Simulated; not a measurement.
# SnH2 (model cell, started as CdI2 type): phonon inputs changed, part 2 of 2

Which inputs matter for the phonons of SnH2 (model cell, started as CdI2 type), and which break the run?

DFT PBEsol, scalar-relativistic, plane waves, PAW.

So far, highest frequency on the path or at a solved wavevector (cm⁻¹): step 3 (response at finite wavevector) 856.

The structure was built from a prototype and need not be the compound's stable phase.

### Step 5. Test: a typed displacement of 0.08 Å

The change under test: a typed displacement of 0.08 Å. A short step drowns in force noise and a long one picks up anharmonic terms. Against the base run the input also has finite displacements, to which this key belongs, in place of linear response, in a 2×2×2 supercell and a 16×16×16 k mesh.

Contents of input.yaml:

```yaml
crystal:
  lattice:
    - [3.5965558943, 0.0, 0.0]
    - [-1.7982779471, 3.1147087706, 0.0]
    - [0.0, 0.0, 3.1406510309]
  atoms:
    - { symbol: Sn, position: [0.0, 0.0, 0.0] }
    - { symbol: H, position: [0.3333333333, 0.6666666667, 0.219013677] }
    - { symbol: H, position: [0.6666666667, 0.3333333333, 0.780986323] }
kpoints:
  mp_grid: { grid: [16, 16, 16] }
hamiltonian:
  xc: pbesol
scf:
  occupations: { method: methfessel_paxton, width: 0.2 }
output:
  eigenvalues: true
phonons:
  method: fd
  supercell: [2, 2, 2]
  temperatures: { t_max: 1000, t_step: 50 }
  qpath:
    path:
      - [[0.0, 0.0, 0.0], [0.5, 0.0, 0.0], [0.33333333, 0.33333333, 0.0], [0.0, 0.0, 0.0], [0.0, 0.0, 0.5], [0.5, 0.0, 0.5], [0.33333333, 0.33333333, 0.5], [0.0, 0.0, 0.5]]
      - [[0.5, 0.0, 0.5], [0.5, 0.0, 0.0]]
      - [[0.33333333, 0.33333333, 0.5], [0.33333333, 0.33333333, 0.0]]
    npoints: 10
  amplitude: 0.08
```

Started as:

```sh
dft run input.yaml --threads 4 --pin off --max-ram 7168MiB --backend cpu --events-out ev --progress --plain --runs-dir out
```

Numbers of over 12 decimals in the logs are rounded to 6 here.

Log:

```text
Warning: phonons: the dynamical matrix that this run interpolates holds no multipole term above the dipole-dipole one, and a site of this crystal is no centre of inversion, so its interpolated transverse optical and acoustic branches and sound speeds can stay off near Gamma, and the density of states and the thermodynamics with them. What a run solves at a wave vector of phonons.qpoints, Gamma apart, where the deck admits one, is free of this, and under fd what a larger phonons.supercell samples
Engine: dft, aarch64-unknown-linux-gnu
Pseudopotentials: kind: paw
Pseudopotential: Sn, paw, valence charge 14, recommended cutoff 420 eV (normal), Sn.paw
Pseudopotential: H, paw, valence charge 1, recommended cutoff 420 eV (normal), H.paw
Functional definition: PBEsol
  exchange = pbesol_x
  correlation = pbesol_c
Crystal: 24 atoms, lattice volume = 281.458 Å³
Basis set: ecut = 420 eV, 5445 PW (Γ), exchange–correlation on 100×100×90 points (8 copies of the dense FFT grid, shifted against one another)
Bands: 77, of which v1, the nominal top of the filled ones, is band 64 counted from 1 (63 counted from 0)
Symmetry: 96 space group operations
k-points: 65 of 512
Non-local potential: Sn, projectors of the file, l = 0: 2, l = 1: 2, l = 2: 2, l = 3: 2
Non-local potential: H, projectors of the file, l = 0: 2, l = 1: 1
PAW form: soft (Blöchl's): semilocal exchange-correlation on the pseudo side does not see the compensation charge
PAW frozen core: Sn, regenerated for the run's functional, and the local potential with it (the file was generated under x = pbe(κ = 0.804, μ = 0.219515), c = pbe(β = 0.066725))
PAW one-centre angular grid: Sn, 590 points (default); XC on 64 Gauss nodes
PAW one-centre angular grid: H, 110 points (default); XC on 64 Gauss nodes
Initial density: handed on by an earlier stage of this run
Initial wavefunctions: those handed on with the density
Functional: x = pbesol(κ = 0.804, μ = 0.123457), c = pbesol(β = 0.046)
SCF iter   1: F=—  HF=-47838.392983 eV  |F-HF|=—  |Δ(HF+E_count)|=         —  Δρ=2.95e-7  dr2=1.46e-10  ethr=7.81e-12  ⟨swp⟩=3.0  Hψ=12950  notcnv=0
preconditioner: auto → Kerker (q_TF=auto, 2.393 Å⁻¹)  [metal: Δε(μ)=0.019 eV  Ē_g=17.710 eV  σ=0.200 eV  W_gap=0.08  n_scr=70 (ndim 8)  ℏωp=25.0 eV  f_vac=0.000  D(μ)=3.29/eV (n_scr^D=20)]
SCF iter   2: F=-47838.392983 eV  HF=-47838.392983 eV  |F-HF|=0.00e0  |Δ(HF+E_count)|=  5.82e-11  S|Δr|=    0.00e0  Δρ=1.08e-7  dr2=2.02e-11  ethr=1.00e-12  ⟨swp⟩=3.3  Hψ=13642  notcnv=0
SCF 1 converged in 2 iterations: F = -47838.392983 eV  dr2 = 2.02e-11
[...]
Bands: 12, of which v1, the nominal top of the filled ones, is band 8 counted from 1 (7 counted from 0)
Symmetry: 12 space group operations
k-points: 417 of 4096
[...]
eigensolver tolerance schedule: the retry pair's looser diagonalisation over-reported the residual by 257023.37 of it (diagonalisation noise at an unbounded share of the residual, at the tolerance the schedule requests for it); recorded, not acted on — ethr = c·dr2/N_el stays at c = 1.0e-1
[...]
SCF 2 converged in 2 iterations: F = -5979.799123 eV  dr2 = 7.42e-11
[...]
phonons: the bands overlap, so this run is a metal and interpolates without the dipole-dipole term. If the crystal is really an insulator or semiconductor, its LO-TO splitting is missing
Symmetry: 2 space group operations
k-points: 150 of 512 (time reversal used)
[...]
SCF 3 converged in 9 iterations: F = -47838.380924 eV  dr2 = 2.82e-11
[...]
SCF 4 converged in 9 iterations: F = -47838.388867 eV  dr2 = 2.45e-11
[...]
SCF 5 converged in 8 iterations: F = -47838.388336 eV  dr2 = 1.05e-11
[...]
the harmonic batch is solved at displacements of 0.04 Å and a dr2 threshold of 1.0e-9 eV too, to whose constants those of the typed 0.08 Å and 1.0e-9 eV are held (scf.occupations.method, Limitations)
[...]
SCF 6 converged in 2 iterations: F = -47838.392983 eV  dr2 = 2.02e-11
[...]
```

The job ended after 4 min (4 threads of Arm Neoverse V2, shared host; peak memory 2.7 GiB).

The run was cut off at its time limit.

The program's message: “Warning: rende”

### Step 6. Test: Methfessel-Paxton smearing 0.05 eV

The change under test: Methfessel-Paxton smearing 0.05 eV. Smearing changes how the states near the Fermi level or the gap screen a displacement. Against the base run the input also has a 2×2×2 q mesh and a 16×16×16 k mesh.

input.yaml: that of step 5 with these lines changed.

```diff
@@ -14,3 +14,3 @@
 scf:
-  occupations: { method: methfessel_paxton, width: 0.2 }
+  occupations: { method: methfessel_paxton, width: 0.05 }
 output:
@@ -18,4 +18,4 @@
 phonons:
-  method: fd
-  supercell: [2, 2, 2]
+  method: dfpt
+  qmesh: [2, 2, 2]
   temperatures: { t_max: 1000, t_step: 50 }
@@ -27,2 +27 @@
     npoints: 10
-  amplitude: 0.08
```

Log:

```text
[...]
Crystal: 3 atoms, lattice volume = 35.182 Å³
Basis set: ecut = 420 eV, 659 PW (Γ), exchange–correlation on 50×50×48 points (8 copies of the dense FFT grid, shifted against one another)
Bands: 12, of which v1, the nominal top of the filled ones, is band 8 counted from 1 (7 counted from 0)
Symmetry: 12 space group operations
k-points: 417 of 4096
[...]
SCF iter   1: F=—  HF=-5979.805604 eV  |F-HF|=—  |Δ(HF+E_count)|=         —  Δρ=7.48e-3  dr2=1.63e-2  ethr=1.77e-3  ⟨swp⟩=5.6  Hψ=28950  notcnv=0
[...]
SCF iter   7: F=-5979.798756 eV  HF=-5979.798756 eV  |F-HF|=0.00e0  |Δ(HF+E_count)|=  1.57e-10  S|Δr|=    0.00e0  Δρ=7.02e-8  dr2=1.12e-12  ethr=1.00e-12  ⟨swp⟩=6.6  Hψ=20659  notcnv=0
SCF 1 converged in 7 iterations: F = -5979.798756 eV  dr2 = 1.12e-12
[...]
SCF iter   4: F=-5979.798756 eV  HF=-5979.798756 eV  |F-HF|=4.55e-12  |Δ(HF+E_count)|=  9.09e-12  S|Δr|=    0.00e0  Δρ=4.54e-8  dr2=7.48e-13  ethr=1.00e-12  ⟨swp⟩=2.7  Hψ=13813  notcnv=0
SCF 2 converged in 4 iterations: F = -5979.798756 eV  dr2 = 7.48e-13
[...]
SCF converged after 7 iterations
[...]
Free energy (F): -5979.798756 eV
[...]
Internal energy: -5979.798797 eV  (E = F + TS)
E sigma→0 (E₀):  -5979.798766 eV
Entropy (-TS):   0.000041 eV (0.014 meV/atom)
Fermi energy:    8.346414 eV
[...]
--- Band table (eV; the first three rows and the last of 417) ---
  k-point 0: bands = [... 4 lower, -12.9426, -3.2819, 7.5555, 11.8185, 12.2069, 12.2069, 14.6595, 16.1721]
  k-point 1: bands = [... 4 lower, -12.9459, -3.2260, 7.4219, 11.8318, 12.2686, 12.2686, 13.8582, 16.5523]
  k-point 2: bands = [... 4 lower, -12.9555, -3.0590, 7.0044, 11.8401, 12.4506, 12.4506, 12.9681, 16.6992]
  k-point 416: bands = [... 4 lower, -12.8653, 3.6470, 4.4174, 4.5619, 6.6830, 10.0345, 10.3455, 19.3896]
[...]
ASR residual: 4.419e-5 → 0.000e0 eV/Å²; symmetrization residual: 2.994e-7 eV/Å²
  ASR residual per site (eV/Å²): 4.42e-5 1.94e-5 1.94e-5
  Γ frequencies (cm⁻¹): -291.35 -291.35 0.00 0.00 0.00 448.20 763.26 788.75 788.75
--- Phonons (arbitrary-q DFPT): 4 irreducible q on the 2×2×2 mesh ---
[...]
interpolated dispersion: 93 rows × 9 modes
[...]
```

The job ended after 2.5 min (4 threads; peak memory 1.4 GiB).

This step gave:

* sum-rule residual before enforcement: 4.42e-5 eV/Å²
* lowest frequency on the path: -345.7 cm⁻¹
* highest frequency on the path or at a solved wavevector: 813.2 cm⁻¹
* highest optical mode at the zone centre (no LO-TO term): 788.8 cm⁻¹
* lowest optical zone-centre mode: -291.4 cm⁻¹
* lowest mode on the q mesh (acoustic modes at Γ apart): -345.7 cm⁻¹

Frequencies (cm⁻¹) solved at each irreducible wavevector; negative means imaginary. Frequencies by wavevector, by row:

```tsv
q in reciprocal lattice units	star	mode 1	mode 2	mode 3	mode 4	mode 5	mode 6	mode 7	mode 8	mode 9
0 0 0	1	-291.4	-291.4	0	0	0	448.2	763.3	788.8	788.8
0 0 -0.5	1	-53.6	-53.6	124	356.2	356.2	686.3	761.9	813.2	813.2
0 -0.5 0	3	-345.7	26.5	40.3	206.9	518.6	668.2	676.5	738	761.3
0 -0.5 -0.5	3	-202.4	-28	129.3	218.6	483.9	644.6	706.4	715.8	794.4
```

Patterns of degenerate modes are one choice out of their space. Modes at Γ, with each element's share of the kinetic energy (negative means imaginary):

```tsv
mode	frequency (cm⁻¹)	symmetry	Sn %	H %
1	-291.4	Eu	2	98
2	-291.4	Eu	2	98
3	0.0	acoustic	98	2
4	0.0	acoustic	98	2
5	0.0	acoustic	98	2
6	448.2	A2u	2	98
7	763.3	A1g	0	100
8	788.8	Eg	0	100
9	788.8	Eg	0	100
```

Displacements in mode 1 (-291.4 cm⁻¹), the largest set to 1:
```
Sn1 -0.02 -0.01  0.00
H2   1.00  0.54  0.00
H3   1.00  0.54  0.00
```

Displacements in mode 9 (788.8 cm⁻¹), the largest set to 1:
```
Sn1  0.00  0.00  0.00
H2   0.27  1.00  0.00
H3  -0.27 -1.00  0.00
```

With Methfessel-Paxton smearing 0.05 eV the modes at Γ move by up to 26.4 cm⁻¹.

### Step 7. Results

```
highest optical mode at the zone centre (no LO-TO term), base                               : 815 cm⁻¹
lowest optical zone-centre mode, base                                                       : -281 cm⁻¹
highest optical mode at the zone centre (no LO-TO term), Methfessel-Paxton smearing 0.05 eV : 789 cm⁻¹
lowest optical zone-centre mode, Methfessel-Paxton smearing 0.05 eV                         : -291 cm⁻¹
```

**Reading.** With finite displacements in the unit cell alone the run was refused at the start: finite displacements without a supercell. With a typed displacement of 0.08 Å the run was stopped at its time limit after 240 s, which says nothing on the setting. With Methfessel-Paxton smearing 0.05 eV the modes at Γ move by up to 26.4 cm⁻¹. The base run itself has imaginary modes: it ran to its end, but the structure is not a minimum. With no gap, or one that is small against the smearing, the frequencies hang on the k mesh and the smearing, most of all near Kohn anomalies. Spin-orbit coupling is left out, which can matter for the heavy elements here. A phonon run warned that its eigensolver left some bands unconverged in a pass. The starting cell was built on a prototype and not taken from a measurement, so the phase need not exist. These are harmonic frequencies at zero temperature: anharmonic shifts, linewidths and thermal expansion are left out.

[Logs are printed without paths, hosts, clocks, repeated set-up lines and the standing remarks that a program may print on its own settings, such as how far it seeks lower states.]

[Hosts, paths, dates, database ids (printed as entryN), source tags and the programs' standing remarks are cut or masked in the printed files.]
